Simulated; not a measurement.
# Stack of 2H-HfI2 under In2SSe, shifted by two thirds of the diagonal in a perpendicular field, part 4 of 4

Wanted: the out-of-plane response of the stack of 2H-HfI2 under In2SSe, shifted by two thirds of the diagonal. A positive field points along +c.

Plane-wave DFT, PBE-D3(BJ), built-in PAW (the session's first sound run).

So far. Step 10 (With spin-orbit coupling): The work function of the upper face is 4.16 eV. Step 11 (With spin-orbit coupling, field 0.2 V/Å): The dipole is 0.131 e·Å.

## Step 13: A changed input: hamiltonian.dispersion = "d3bjatm" (continued)

Level of this step: plane-wave DFT, PBE-D3(BJ), built-in PAW, but for the change named below.

Electronic bands along the path, in eV, zero at the Fermi level of the run, which the smearing sets inside the gap:

| point | band 51 | band 52 | band 53 | band 54 | band 55 | band 56 | band 57 | band 58 |
| --- | --- | --- | --- | --- | --- | --- | --- | --- |
| Γ | -2.34 | -2.11 | -2.11 | -0.46 | 0.04 | 1.30 | 1.30 | 1.33 |
| halfway | -3.38 | -2.72 | -2.33 | -0.77 | 0.82 | 1.00 | 1.28 | 1.58 |
| M | -3.58 | -3.19 | -3.11 | -1.15 | 0.12 | 0.46 | 1.54 | 2.03 |
| halfway | -3.91 | -3.60 | -3.11 | -0.61 | 0.41 | 0.86 | 1.88 | 2.03 |
| K | -3.94 | -3.57 | -3.22 | -0.02 | 0.28 | 1.06 | 1.29 | 1.77 |
| halfway | -3.57 | -3.28 | -2.36 | -0.67 | 0.93 | 1.10 | 1.37 | 1.71 |
| Γ | -2.34 | -2.11 | -2.11 | -0.46 | 0.04 | 1.30 | 1.30 | 1.33 |

| quantity | this run | earlier run | difference |
| --- | --- | --- | --- |
| dipole along the normal (e·Å) | 0.03449 | 0.03449 | 0 |
| gap along the path (eV) | 0.06365 | 0.06365 | 0 |
| smallest direct gap along the path (eV) | 0.3080 | 0.3080 | 0 |

Nothing in the table moves by 0.01 in its unit (for the dipole 0.5 % and 5e-5 e·Å).

## Step 14: A changed input: scf.mixing.preconditioner = "kerker"

This step: plane-wave DFT, PBE-D3(BJ), built-in PAW.

Another changed input: it repeats the earlier run at 0.1 V/Å with scf.mixing.preconditioner to kerker.

File input.yaml:

```yaml
crystal:
  lattice:
    - [3.8375017456, 0.0, 0.0]
    - [-1.9187508728, 3.3233739988, 0.0]
    - [0.0, 0.0, 30.3882477963]
  atoms:
    - { symbol: I, position: [0.3333333333, 0.6666666667, 0.2961671255] }
    - { symbol: Hf, position: [0.0, 0.0, 0.3587735297] }
    - { symbol: I, position: [0.3333333333, 0.6666666667, 0.4210078599] }
    - { symbol: Se, position: [0.0, 0.0, 0.5258934381] }
    - { symbol: In, position: [0.6666666667, 0.3333333333, 0.5721073428] }
    - { symbol: In, position: [0.6666666667, 0.3333333333, 0.6639269255] }
    - { symbol: S, position: [0.0, 0.0, 0.7038328745] }
kpoints:
  mp_grid: { grid: [12, 12, 1] }
  band_path:
    path: [[0, 0, 0], [0.5, 0, 0], [0.33333333, 0.33333333, 0], [0, 0, 0]]
    npoints: 16
hamiltonian:
  xc: pbe
  dispersion: d3bj
scf:
  occupations: { method: fermi_dirac, width: 0.05 }
  convergence: { dr2_threshold: 1.0e-10 }
  mixing: { preconditioner: kerker }
efield:
  axis: 3
  dipole_correction: true
  ramp_position: 0.9589
  ramp_width: 0.0711
  amplitude: 0.1
output:
  write_potential: true
  write_density: true
  volumetric_format: npy
```

The run is started by

```
$ dft run input.yaml --threads 4 --pin off --max-ram 6144MiB --backend cpu --events-out ev --progress --plain --runs-dir out
```

Numbers of over 12 decimals in the logs are rounded to 6 here.

The program printed:

```text
[...]
Crystal: 7 atoms, lattice volume = 387.555 Å³
Basis set: ecut = 420 eV, 7541 PW (Γ)
Bands: 65, of which v1, the nominal top of the filled ones, is band 54 counted from 1 (53 counted from 0)
Symmetry: 6 space group operations
[...]
k-points: 19 of 144 (time reversal used)
[...]
SCF iter   1: F=—  HF=-48320.904658 eV  |F-HF|=—  |Δ(HF+E_count)|=         —  Δρ=2.14e-2  dr2=3.81e0  ethr=3.10e-3  p=0.103 e·Å  D=4.80e-2 V/Å  ΔV_dip=-1.46 eV  dr2_dipole=3.31e-2  V_vac-E_F(+/−)=5.13/3.84 eV  ⟨swp⟩=9.5  Hψ=5231  notcnv=0  defer=6
[...]
SCF iter  65: F=—  HF=-48320.016566 eV  |F-HF|=—  |Δ(HF+E_count)|=   6.38e-6  Δρ=1.82e-5  dr2=8.93e-6  ethr=8.12e-9  p=0.034 e·Å  D=1.57e-2 V/Å  ΔV_dip=-0.48 eV  dr2_dipole=8.46e-7  V_vac-E_F(+/−)=4.81/2.53 eV  ⟨swp⟩=10.8  Hψ=5103  notcnv=0
[...]
iteration 65: the SCF's residuals had fallen too slowly under its mixing. It goes on by minimising its free energy, and can end on another state than longer mixing would; under `scf.algorithm: density_mixing` no SCF does so, but by `scf.convergence.dm_fallback`
SCF iter  66: F=—  HF=-48320.016660 eV  |F-HF|=—  |Δ(HF+E_count)|=   9.41e-5  Δρ=1.30e-5  dr2=2.23e-6  ethr=8.12e-9  p=0.034 e·Å  D=1.61e-2 V/Å  ΔV_dip=-0.49 eV  dr2_dipole=1.37e-8  V_vac-E_F(+/−)=4.81/2.54 eV  ⟨swp⟩=6.9  Hψ=5957  notcnv=0
[...]
SCF iter  71: F=-48320.016659 eV  HF=-48320.016659 eV  |F-HF|=1.46e-11  |Δ(HF+E_count)|=  8.73e-11  Δρ=1.40e-8  dr2=1.46e-12  ethr=1.00e-12  p=0.034 e·Å  D=1.61e-2 V/Å  ΔV_dip=-0.49 eV  dr2_dipole=3.11e-13  V_vac-E_F(+/−)=4.81/2.54 eV  ⟨swp⟩=2.0  Hψ=2761  notcnv=0
SCF 1 converged in 71 iterations: F = -48320.016659 eV  dr2 = 1.46e-12
[...]
SCF converged after 71 iterations
Free energy (F): -48320.016659 eV
[...]
Internal energy: -48320.013470 eV  (E = F + TS)
E sigma→0 (E₀):  -48320.015065 eV
Entropy (-TS):   -0.003189 eV (-0.456 meV/atom)
Fermi energy:    3.533720 eV
Dipole field:    D = 0.016102 V/Å  (p = 0.034488 e·Å, saw-weighted, corrected)
Work function:   not extracted (applied field tilts the vacuum); planar V_es + V_field profile in the machine report
[...]
--- Band table (eV; the first three rows and the last of 19) ---
  k-point 0: bands = [... 50 lower, 1.1908, 1.4231, 1.4231, 3.0696, 3.5725, 4.8350, 4.8350, 4.8616, ... 7 higher]
  k-point 1: bands = [... 50 lower, 0.9949, 1.2213, 1.3316, 3.1422, 3.7773, 4.7208, 4.8451, 4.9519, ... 7 higher]
  k-point 2: bands = [... 50 lower, 0.4119, 1.0992, 1.2506, 3.0430, 4.1446, 4.6371, 4.9151, 5.0219, ... 7 higher]
  k-point 18: bands = [... 50 lower, -0.4091, -0.0333, 0.3095, 3.5089, 3.8169, 4.5941, 4.8196, 5.3082, ... 7 higher]
```

Wall time 74 s (4 threads of Intel Xeon Platinum 8488C (Sapphire Rapids), shared host); peak memory 1.6 GiB.

Numbers from this step:

- energy at zero smearing: -48320.0151 eV
- gap along the path: 0.06364 eV
- gap, the smaller of path and mesh: 0.06364 eV

The electronic bands at the labelled points (eV, zero at the Fermi level of the run, which the smearing sets inside the gap):

(Unchanged from step 13.)

| quantity | this run | earlier run | difference |
| --- | --- | --- | --- |
| dipole along the normal (e·Å) | 0.03449 | 0.03449 | -6.5e-6 |
| gap along the path (eV) | 0.06364 | 0.06365 | -1.0e-6 |
| smallest direct gap along the path (eV) | 0.3080 | 0.3080 | -2.0e-6 |

Nothing in the table moves by 0.01 in its unit (for the dipole 0.5 % and 5e-5 e·Å). The run took 71 SCF cycles against 15.

On this path the gap is indirect, 0.06 eV, with the valence top at K and the conduction bottom at Γ. The least direct gap is 0.31 eV.

## Step 15: Outcome

| Quantity | Value |
| --- | --- |
| gap without field | 0.0306 eV |
| ionisation energy, upper face | 4.17 eV |
| electron affinity, upper face | 4.14 eV |
| step between the vacuum levels | 0.914 eV |
| equivalent conductor thickness, atoms held | 14.0 Å |
| largest split over 2k that stays linear in k at 0.2 V/Å | 0.201 eV Å |

**Reading.** The induced dipole equals that of a perfect conductor 14.05 Å thick, while the outer atoms lie 12.39 Å apart; an out-of-plane ε follows only once a thickness t is chosen, by 1 − 1/ε = 14.05 Å / t. The two faces differ: the vacuum level above lies 0.91 eV higher than the one below. The gap goes from 0.03 eV to 0.17 eV at 0.35 V/Å. Semilocal functionals give gaps that are too small, and excitons are not included. The field series itself is without spin-orbit coupling.

[Logs are printed without paths, hosts, clocks, repeated set-up lines and the standing remarks that a program may print on its own settings, such as how far it seeks lower states.]

[Hosts, paths, dates, database ids (printed as entryN), source tags and the programs' standing remarks are cut or masked in the printed files.]

[Maps of the electrostatic potential energy from the program leave out the sawtooth potential of an applied field or a dipole correction, so their vacuum need not be flat; planar profiles and work functions include it.]
